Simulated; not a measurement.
## Simulated STM of 1T-GeF2, 2 layers, AA

What would an STM show on 1T-GeF2, 2 layers, AA at several biases?

Program: an electronic-structure code. Level of theory: plane-wave DFT, PBE-D4, built-in PAW, in the first sound run; inputs show where later runs differ. Results are calculated unless marked as measured.

### Step 1. Starting point

The cell holds 6 atoms: 4 F and 2 Ge. Its edges and angles: a = 2.413 Å, b = 2.413 Å, c = 44.603 Å, α = 90.0°, β = 90.0°, γ = 120.0°. Vacuum lies along c.

### Step 2. Relaxing the slab

The starting cell is a guess, so the in-plane lattice and the atoms are relaxed first, with the slab cut off from its images along the normal.

File input.yaml:

```yaml
crystal:
  lattice:
    - [2.41304, 0.0, 0.0]
    - [-1.20652, 2.0897539403, 0.0]
    - [0.0, 0.0, 44.602641722]
  atoms:
    - { symbol: F, position: [0.6666666667, 0.3333333333, 0.4237417173] }
    - { symbol: Ge, position: [0.0, 0.0, 0.4467372259] }
    - { symbol: F, position: [0.3333333333, 0.6666666667, 0.4697327345] }
    - { symbol: F, position: [0.6666666667, 0.3333333333, 0.5302672655] }
    - { symbol: Ge, position: [0.0, 0.0, 0.5532627741] }
    - { symbol: F, position: [0.3333333333, 0.6666666667, 0.5762582827] }
  periodic: [true, true, false]
kpoints:
  mp_grid: { grid: [13, 13, 1] }
hamiltonian:
  xc: pbe
  dispersion: d4
scf:
  occupations: { method: fermi_dirac, width: 0.05 }
  convergence: { dr2_threshold: 1.0e-09 }
relax:
  f_tol: 0.015
  max_steps: 90
  cell: {}
output:
  write_potential: true
  write_density: true
  volumetric_format: npy
```

On the command line:

```bash
dft run input.yaml --threads 2 --pin off --max-ram 3072MiB --backend cpu --events-out ev --progress --plain --runs-dir out
```

Numbers of over 12 decimals in the logs are rounded to 6 here.

Output:

```text
Warning: relax.cell: scf.convergence.dr2_threshold = 1e-9 eV is looser than the 2.1251819373e-10 eV advised for a relaxation that steers and ends on the stress (1e-10 eV for each atom of the cell: 6, times the square of relax.cell.stress_2d_tol = 0.05 N/m over 16.8 Å (the atoms' height at the walk's start and 5 Å past either face), 2.976e-2 GPa, over a crystal's default 0.05). What an SCF threshold leaves in a stress goes as its square root, and in the free energy as the threshold itself, and one threshold admits the most on a small cell: [figures from the program's tests cut] Set scf.convergence.dr2_threshold to 2.1251819373e-10 eV or tighter. [rest of the remark cut]
Engine: dft, x86_64-unknown-linux-gnu
Pseudopotentials: kind: paw
Pseudopotential: F, paw, valence charge 7, recommended cutoff 420 eV (normal), F.paw
Pseudopotential: Ge, paw, valence charge 14, recommended cutoff 420 eV (normal), Ge.paw
Functional definition: PBE
  parameter kappa = 0.804
  parameter beta = 0.066725
  exchange = pbe_x(kappa = kappa, mu = beta*pi^2/3)
  correlation = pbe_c(beta = beta)
Crystal: 6 atoms, lattice volume = 224.916 Å³
Basis set: ecut = 420 eV, 4259 PW (Γ), exchange–correlation on 36×36×600 points (8 copies of the dense FFT grid, shifted against one another)
Bands: 34, of which v1, the nominal top of the filled ones, is band 28 counted from 1 (27 counted from 0)
Symmetry: 12 space group operations
Space group: P-3m1 (ITA 164), of the structure as read, at distance tolerance 6.1e-5 Å
k-points: 21 of 169
Non-local potential: F, projectors of the file, l = 0: 2, l = 1: 2, l = 2: 1
Non-local potential: Ge, projectors of the file, l = 0: 2, l = 1: 2, l = 2: 3, l = 3: 1
PAW form: soft (Blöchl's): semilocal exchange-correlation on the pseudo side does not see the compensation charge
PAW one-centre angular grid: F, 110 points (default); XC on 64 Gauss nodes
PAW one-centre angular grid: Ge, 590 points (default); XC on 64 Gauss nodes
Initial density: superposition of atomic densities (neutral atoms: chi_scale 0, normalization atom), corrected by the library's trained network
Initial wavefunctions: pseudopotential atomic-orbital guess
Functional: x = pbe(κ = 0.804, μ = 0.219515), c = pbe(β = 0.066725)
SCF iter   1: F=—  HF=-11794.087923 eV  |F-HF|=—  |Δ(HF+E_count)|=         —  Δρ=1.56e-2  dr2=4.65e1  ethr=1.77e-3  ⟨swp⟩=14.0  Hψ=12920  notcnv=0  defer=29
automatic band count: the SCF goes on with 40 bands, as 34 were too few: the levels above may hold too much charge
preconditioner: auto → LDOS  [metal: Δε(μ)=0.044 eV  Ē_g=25.484 eV  σ=0.050 eV  W_gap=0.21  n_scr=30 (ndim 8)  ℏωp=18.5 eV  f_vac=0.785  D(μ)=2.20/eV (n_scr^D=18)  β→1.0]
SCF iter   2: F=—  HF=-11793.891000 eV  |F-HF|=—  |Δ(HF+E_count)|=   1.97e-1  Δρ=1.16e-2  dr2=2.80e1  ethr=1.77e-3  ⟨swp⟩=5.1  Hψ=1680  notcnv=0  defer=99
SCF iter   3: F=—  HF=-11792.902443 eV  |F-HF|=—  |Δ(HF+E_count)|=   9.89e-1  Δρ=1.07e-2  dr2=1.99e-1  ethr=1.77e-3  ⟨swp⟩=6.9  Hψ=2147  notcnv=0  defer=90
SCF iter   4: F=—  HF=-11793.454441 eV  |F-HF|=—  |Δ(HF+E_count)|=   5.52e-1  Δρ=3.01e-3  dr2=8.59e-2  ethr=3.56e-4  ⟨swp⟩=7.6  Hψ=2745  notcnv=0  defer=96
SCF iter   5: F=—  HF=-11793.520134 eV  |F-HF|=—  |Δ(HF+E_count)|=   6.57e-2  Δρ=7.53e-4  dr2=6.44e-2  ethr=1.53e-4  ⟨swp⟩=7.7  Hψ=2379  notcnv=0  defer=99
SCF iter   6: F=—  HF=-11793.510341 eV  |F-HF|=—  |Δ(HF+E_count)|=   9.79e-3  Δρ=4.93e-4  dr2=5.98e-2  ethr=1.15e-4  ⟨swp⟩=4.2  Hψ=1178  notcnv=0  defer=97
SCF iter   7: F=—  HF=-11793.506329 eV  |F-HF|=—  |Δ(HF+E_count)|=   4.01e-3  Δρ=4.67e-4  dr2=5.15e-2  ethr=1.07e-4  ⟨swp⟩=3.2  Hψ=1009  notcnv=0  defer=95
SCF iter   8: F=—  HF=-11793.498208 eV  |F-HF|=—  |Δ(HF+E_count)|=   8.12e-3  Δρ=4.63e-4  dr2=4.14e-2  ethr=9.20e-5  ⟨swp⟩=3.1  Hψ=966  notcnv=0  defer=100
SCF iter   9: F=—  HF=-11793.493741 eV  |F-HF|=—  |Δ(HF+E_count)|=   4.47e-3  Δρ=4.51e-4  dr2=3.41e-2  ethr=7.40e-5  ⟨swp⟩=2.4  Hψ=857  notcnv=0  defer=100
SCF iter  10: F=—  HF=-11793.493146 eV  |F-HF|=—  |Δ(HF+E_count)|=   5.94e-4  Δρ=5.03e-4  dr2=3.87e-2  ethr=6.09e-5  ⟨swp⟩=2.2  Hψ=903  notcnv=0  defer=100
SCF iter  11: F=—  HF=-11793.485459 eV  |F-HF|=—  |Δ(HF+E_count)|=   7.69e-3  Δρ=8.41e-4  dr2=3.68e-2  ethr=6.09e-5  ⟨swp⟩=3.3  Hψ=981  notcnv=0  defer=100
SCF iter  12: F=—  HF=-11793.490520 eV  |F-HF|=—  |Δ(HF+E_count)|=   5.06e-3  Δρ=6.46e-4  dr2=2.30e-2  ethr=6.09e-5  ⟨swp⟩=6.4  Hψ=1651  notcnv=0  defer=103
SCF iter  13: F=—  HF=-11793.486873 eV  |F-HF|=—  |Δ(HF+E_count)|=   3.65e-3  Δρ=4.19e-4  dr2=7.67e-3  ethr=4.10e-5  ⟨swp⟩=5.5  Hψ=1531  notcnv=0  defer=98
SCF iter  14: F=—  HF=-11793.476752 eV  |F-HF|=—  |Δ(HF+E_count)|=   1.01e-2  Δρ=7.22e-4  dr2=2.43e-2  ethr=1.37e-5  ⟨swp⟩=6.2  Hψ=1518  notcnv=0  defer=99  recentre
SCF iter  15: F=—  HF=-11793.472400 eV  |F-HF|=—  |Δ(HF+E_count)|=   4.35e-3  Δρ=4.09e-4  dr2=1.41e-3  ethr=1.37e-5  ⟨swp⟩=4.2  Hψ=1102  notcnv=0  defer=92
SCF iter  16: F=—  HF=-11793.482164 eV  |F-HF|=—  |Δ(HF+E_count)|=   9.76e-3  Δρ=6.58e-4  dr2=2.10e-2  ethr=2.52e-6  ⟨swp⟩=4.2  Hψ=1191  notcnv=0  defer=86  recentre
SCF iter  17: F=—  HF=-11793.484517 eV  |F-HF|=—  |Δ(HF+E_count)|=   2.35e-3  Δρ=6.72e-4  dr2=2.29e-2  ethr=2.52e-6  ⟨swp⟩=2.7  Hψ=974  notcnv=0  defer=87
SCF iter  18: F=—  HF=-11793.486743 eV  |F-HF|=—  |Δ(HF+E_count)|=   2.23e-3  Δρ=5.21e-4  dr2=1.77e-2  ethr=2.52e-6  ⟨swp⟩=4.9  Hψ=1645  notcnv=0  defer=90
SCF iter  19: F=—  HF=-11793.484549 eV  |F-HF|=—  |Δ(HF+E_count)|=   2.19e-3  Δρ=1.11e-4  dr2=1.08e-3  ethr=2.52e-6  ⟨swp⟩=3.8  Hψ=1482  notcnv=0  defer=95
SCF iter  20: F=—  HF=-11793.485007 eV  |F-HF|=—  |Δ(HF+E_count)|=   4.58e-4  Δρ=3.07e-4  dr2=4.21e-3  ethr=1.94e-6  ⟨swp⟩=3.2  Hψ=1286  notcnv=0  defer=95  recentre
SCF iter  21: F=—  HF=-11793.484747 eV  |F-HF|=—  |Δ(HF+E_count)|=   2.60e-4  Δρ=1.84e-4  dr2=1.38e-3  ethr=1.94e-6  ⟨swp⟩=3.8  Hψ=1157  notcnv=0  defer=95
SCF iter  22: F=—  HF=-11793.484309 eV  |F-HF|=—  |Δ(HF+E_count)|=   4.38e-4  Δρ=1.42e-4  dr2=4.92e-4  ethr=1.94e-6  ⟨swp⟩=2.8  Hψ=1081  notcnv=0  defer=98
SCF iter  23: F=—  HF=-11793.484949 eV  |F-HF|=—  |Δ(HF+E_count)|=   6.40e-4  Δρ=1.03e-4  dr2=4.83e-4  ethr=8.79e-7  ⟨swp⟩=3.0  Hψ=1132  notcnv=0  defer=94
SCF iter  24: F=—  HF=-11793.484958 eV  |F-HF|=—  |Δ(HF+E_count)|=   8.64e-6  Δρ=1.89e-5  dr2=2.47e-5  ethr=8.62e-7  ⟨swp⟩=2.1  Hψ=940  notcnv=0  defer=94
SCF iter  25: F=—  HF=-11793.485276 eV  |F-HF|=—  |Δ(HF+E_count)|=   3.18e-4  Δρ=8.81e-6  dr2=1.71e-7  ethr=4.41e-8  ⟨swp⟩=3.1  Hψ=1200  notcnv=0  defer=94
[...]
iter 1 solved again at ethr=8.92e-7 eV; its pass at ethr=3.10e-3 eV (dr2=4.99e-4 eV) is discarded
SCF iter   1: F=—  HF=-11824.148734 eV  |F-HF|=—  |Δ(HF+E_count)|=         —  Δρ=4.99e-5  dr2=3.01e-7  ethr=8.92e-7  ⟨swp⟩=5.3  Hψ=7258  notcnv=0
eigensolver tolerance schedule: the retry pair's looser diagonalisation over-reported the residual by 1660.33 of it (diagonalisation noise at 0.91 of the residual, at the tolerance the schedule requests for it); recorded, not acted on — ethr = c·dr2/N_el stays at c = 1.0e-1
preconditioner: auto → Resta (q_TF=auto, 1.893 Å⁻¹)  ε∞=1.4  [insulator: Δε(μ)=2.508 eV  Ē_g=20.526 eV  σ=0.050 eV  W_gap=1.00  n_scr=26 (ndim 8)  ℏωp=12.4 eV  f_vac=0.803  D(μ)=0.00/eV (n_scr^D=0)  ε∞_Penn≈1.4  vacuum switching on, ρ_ref=3.1e-2 e/Å³]
SCF iter   2: F=—  HF=-11824.149818 eV  |F-HF|=—  |Δ(HF+E_count)|=   1.08e-3  Δρ=2.49e-5  dr2=7.66e-8  ethr=5.37e-10  ⟨swp⟩=3.4  Hψ=2116  notcnv=0
SCF iter   3: F=—  HF=-11824.150470 eV  |F-HF|=—  |Δ(HF+E_count)|=   6.52e-4  Δρ=4.04e-6  dr2=1.72e-8  ethr=1.37e-10  ⟨swp⟩=3.6  Hψ=1880  notcnv=0
SCF iter   4: F=—  HF=-11824.150510 eV  |F-HF|=—  |Δ(HF+E_count)|=   3.98e-5  Δρ=1.14e-6  dr2=4.33e-9  ethr=3.06e-11  ⟨swp⟩=2.8  Hψ=1552  notcnv=0  defer=4
SCF iter   5: F=—  HF=-11824.150515 eV  |F-HF|=—  |Δ(HF+E_count)|=   4.38e-6  Δρ=5.86e-7  dr2=1.31e-9  ethr=7.74e-12  ⟨swp⟩=3.7  Hψ=1686  notcnv=0  defer=4
iter 6 met the thresholds in force, and the SCF goes on: an eigenvalue changes by 5.42 meV, over its tolerance of 1.05 meV (output.eigenvalues, Limitations)
SCF iter   6: F=-11824.150516 eV  HF=-11824.150516 eV  |F-HF|=3.14e-7  |Δ(HF+E_count)|=   1.42e-6  Δρ=1.50e-7  dr2=6.64e-11  ethr=1.79e-12  ⟨swp⟩=19.3  Hψ=6674  notcnv=0
iter 7 met the thresholds in force, and the SCF goes on: an eigenvalue changes by 4.31 meV, over its tolerance of 1.01 meV (output.eigenvalues, Limitations)
SCF iter   7: F=-11824.150516 eV  HF=-11824.150516 eV  |F-HF|=2.58e-8  |Δ(HF+E_count)|=   2.88e-7  Δρ=2.57e-8  dr2=3.18e-12  ethr=1.00e-12  ⟨swp⟩=10.6  Hψ=4826  notcnv=0
Mixer restart at iter 7: flushing history
SCF iter   8: F=-11824.150516 eV  HF=-11824.150516 eV  |F-HF|=2.91e-11  |Δ(HF+E_count)|=   2.57e-8  Δρ=5.75e-8  dr2=2.24e-11  ethr=1.00e-12  ⟨swp⟩=8.5  Hψ=4476  notcnv=0
WARN: dispersion: an atom stands within reach of a switch of its C6 between two reference coordination numbers of its element: through that C6 alone, e_disp changes by 0.025 eV or more while the distances to its neighbours run over a stretch of 0.05 Å that contains this geometry (sites counted from 0 in the run's list of atoms or, in a supercell that it derives, in that cell's: here a list of 6) — site 1 (Ge): coordination number 2.199 (about 1.79 to 2.61 with every neighbour 0.05 Å farther or nearer), switch near 2.320 between the references 1.855 (weight 0.79) and 2.784 (weight 0.21), e_disp changing by some 0.04 eV; [rest of the remark cut]
SCF 35 converged in 8 iterations: F = -11824.150516 eV  dr2 = 2.24e-11
relax step  35: F+E_penalty+E_count = -11824.15051633 eV  Δ(F+E_penalty+E_count) = -5.989e-4 eV  max|allowed force component| = 7.739e-4 eV/Å  Δτ_max = 0.0000 Å  P = +0.012 N/m  Ω = 502.023 Å³  fix = [c, alpha, beta]  reactions: c +0.000 N/m  stress off target by 1.16e-2 N/m on what of the cell is left free  SCF on the basis re-selected at this cell (its energy is not comparable with the rows above)  (8 SCF iters)
basis re-selected at this cell: Δ(F+E_penalty+E_count) = -5.989e-4 eV, ΔP = +0.005 N/m vs the last step (what re-selecting the basis moved, of the pressure what is left beyond the Pulay correction that the steps carried, after the strain that the cell walked since its last selection, with what the two solves' SCF thresholds leave and, on support functions, any second-order correction that the steps lacked; it is no m [...]
WARN: The output density's exchange-correlation potential varies sharply where the density is thin. Do not read a vacuum level from v_tot or v_xc, or from such a field of the output density. On a cell that repeats whose density bears no net charge and no dipole along the vacuum's axis use v_es (v_loc + v_h of the components); under efield.dipole_correction with no amplitude use v_es + v_field, which holds any externa [...]
dispersion: the relaxed geometry stands within reach of a switch of an atom's C6, across which e_disp changes (each atom's share, over what another start of this relaxation can change, by strains that relax.cell.fix and crystal.periodic leave, which move a neighbour at the mean distance by 0.05 Å at the most, and each atom moved with its periodic images by 0.025 Å at the most, and none along a coordinate that relax.c [...]
SCF converged after 8 iterations
an eigenvalue changed by more than its tolerance at an iteration that met the thresholds in force, so the SCF went on 2 times, its first undamped step at iteration 7: the last check found none over its tolerance
Free energy (F): -11824.150516 eV
Harris-Foulkes:  -11824.150516 eV  (|F-HF|=2.91e-11)
Internal energy: -11824.150516 eV  (E = F + TS)
E sigma→0 (E₀):  -11824.150516 eV
Fermi energy:    -5.711073 eV
--- Per-component energies (eV) ---
  E_band       = -1139.141750
  E_kinetic    = 1036.367004
  E_local      = -222976.323643  (includes V_loc(G=0)·N_el)
  E_nonlocal   = 1114.334842
  E_hartree    = 110537.375258
  E_xc         = -467.671057
  E_vxc        = -533.636230  (∫ρ·V_xc dr)
  E_paw        = -4822.147229  (= ΣΔE_a)
  E_vpaw       = -854.642828  (= ΣTr[D̂ρ^β])
  E_aug_tail   = 0.009088  (compensation charges beyond the density's cutoff)
  E_ewald      = 103754.668062
  E_disp       = -0.762841  (pairwise vdW)
  E_smearing   = -0.000000  (= −TS)
  E_closure    = 0.000000  (closes the sum)
  Σ components = -11824.150516   (vs F -11824.150516, Δ=0.00e0)
--- Forces (eV/Å), atoms counted from 1 ---
  atom   1  F      0.00000000    -0.00000000    -0.00077387
  atom   2  Ge     0.00000000    -0.00000000     0.00053802
  atom   3  F     -0.00000000     0.00000000     0.00012068
  atom   4  F      0.00000000    -0.00000000    -0.00012068
  atom   5  Ge     0.00000000     0.00000000    -0.00053802
  atom   6  F      0.00000000     0.00000000     0.00077387
  max |Σ_I F_I| component: 3.70e-17 eV/Å
--- 2D stress c σ (N/m, compression-positive) ---
        0.011555      -0.000000      -0.000000
       -0.000000       0.011555      -0.000000
       -0.000000      -0.000000       0.000000
  P = ½ c Tr σ = 0.0116 N/m
--- Band table (eV; the first three rows and the last of 21) ---
  k-point 0: bands = [... 24 lower, -9.9477, -9.4491, -9.0879, -8.5007, -4.5088, -3.8686, -0.6380 (-0.6380°), -0.6380 (-0.6380°), ... 8 higher]
  k-point 1: bands = [... 24 lower, -9.7836, -9.4179, -8.9198, -8.4344, -4.4048, -3.7628, -0.8787 (-0.8787°), -0.8087 (-0.8087°), ... 8 higher]
  k-point 2: bands = [... 24 lower, -9.6413, -9.3831, -8.5222, -8.2428, -4.1264, -3.4799, -1.3628 (-1.3628°), -1.1597 (-1.1597°), ... 8 higher]
  k-point 20: bands = [... 24 lower, -9.5129, -9.4834, -7.0679, -7.0163, -2.3027, -1.6596, -1.6410, -1.5157, ... 8 higher]
  ° read free of the cell's end (the report's vacuum.weakly_bound_levels)
--- Relaxed structure (30 steps of the walk, 29 accepted, 5 SCFs on fresh bases) ---
  F+E_penalty+E_count = -11824.15051633 eV   max|allowed force component| = 7.739e-4 eV/Å   (the final SCF, on the basis selected at the relaxed cell)
  cell:  # Å, volume = 502.0229 Å³
    - [3.605090, 0, 0]
    - [-1.802545, 3.122100, 0]
    - [0, 0, 44.602641722]
  atoms:
    - { symbol: F, position: [0.666667, 0.333333, 0.430397] }
    - { symbol: Ge, position: [1.2278493888459232e-17, 0, 0.452720] }
    - { symbol: F, position: [0.333333, 0.666667, 0.474847] }
    - { symbol: F, position: [0.666667, 0.333333, 0.525153] }
    - { symbol: Ge, position: [-1.227849388845924e-17, 0, 0.547280] }
    - { symbol: F, position: [0.333333, 0.666667, 0.569603] }
```

Wall time 1.9 min (2 threads of AMD EPYC 9R45, shared host); peak memory 0.94 GiB; 3.6 min of CPU time.

Relaxation path (22 of 35):

```
step  energy less that of the first step (eV)  largest force component (eV/Å)  volume (Å³)
   1                                   0.0000                         21.7642       224.92
   3                                 -24.1270                          3.9758       268.21
   4                                 -26.1535                          1.4758       292.63
   6                                 -26.6375                          0.1277       309.33
   7                                 -26.6408                          0.0273       309.08
   9                                 -26.6412                          0.0006       308.96
  11                                 -28.4753                          0.0693       334.87
  12                                 -29.0084                          0.1270       362.88
  14                                 -29.2832                          0.1710       407.80
  16                                 -29.2918                          0.0520       408.42
  17                                 -29.2922                          0.0325       408.54
 19*                                 -30.0174                          0.0048       408.49
  20                                 -30.2163                          0.2248       424.93
  22                                 -30.4316                          0.1264       484.34
  24                                 -30.4445                          0.0170       482.80
  25                                 -30.4468                          0.0136       481.94
  27                                 -30.4471                          0.0002       481.80
  29                                 -30.6504                          0.0343       494.46
  30                                 -30.6453                          0.1123       502.02
  32                                 -30.6495                          0.0004       501.03
 33*                                 -30.6653                          0.0010       501.03
 35*                                 -30.6654                          0.0008       502.02
```

Relaxation steps marked * repeat the geometry before them on a plane-wave basis chosen anew for their cell, so energy and pressure can jump there. Other such steps can lie between the rows shown. Relaxation step 15 was tried and not accepted.

Forces are held to the 12 operations that the run works with; a distortion that breaks them can't arise in this run.

| cell as run | before | after | change |
| --- | --- | --- | --- |
| a (Å) | 2.413 | 3.605 | +49.4 % |
| b (Å) | 2.413 | 3.605 | +49.4 % |

The atoms that moved most (Å, along periodic axes as changes of fractional coordinates times the final cell, across vacuum about the mean position):

```
atom     dx     dy      dz  length
  F6  0.000  0.000  -0.297   0.297
  F1  0.000  0.000   0.297   0.297
 Ge2  0.000  0.000   0.267   0.267
 Ge5  0.000  0.000  -0.267   0.267
  F4  0.000  0.000  -0.228   0.228
  F3  0.000  0.000   0.228   0.228
```

Final coordinates:

```xyz
6
Lattice="3.6051 0.0000 0.0000 -1.8025 3.1221 0.0000 0.0000 0.0000 44.6026" Properties=species:S:1:pos:R:3
F     1.8025    1.0407   19.1969
Ge    0.0000    0.0000   20.1925
F     0.0000    2.0814   21.1794
F     1.8025    1.0407   23.4232
Ge    0.0000    0.0000   24.4101
F     0.0000    2.0814   25.4058
```

This step gave:

- gap on the k-mesh: 2.508 eV

The lattice constant a goes from 2.413 to 3.605 Å.

[end of part 1 of 3]

[Logs are printed without paths, hosts, clocks, repeated set-up lines and the standing remarks that a program may print on its own settings, such as how far it seeks lower states.]

[Hosts, paths, dates, database ids (printed as entryN), source tags and the programs' standing remarks are cut or masked in the printed files.]
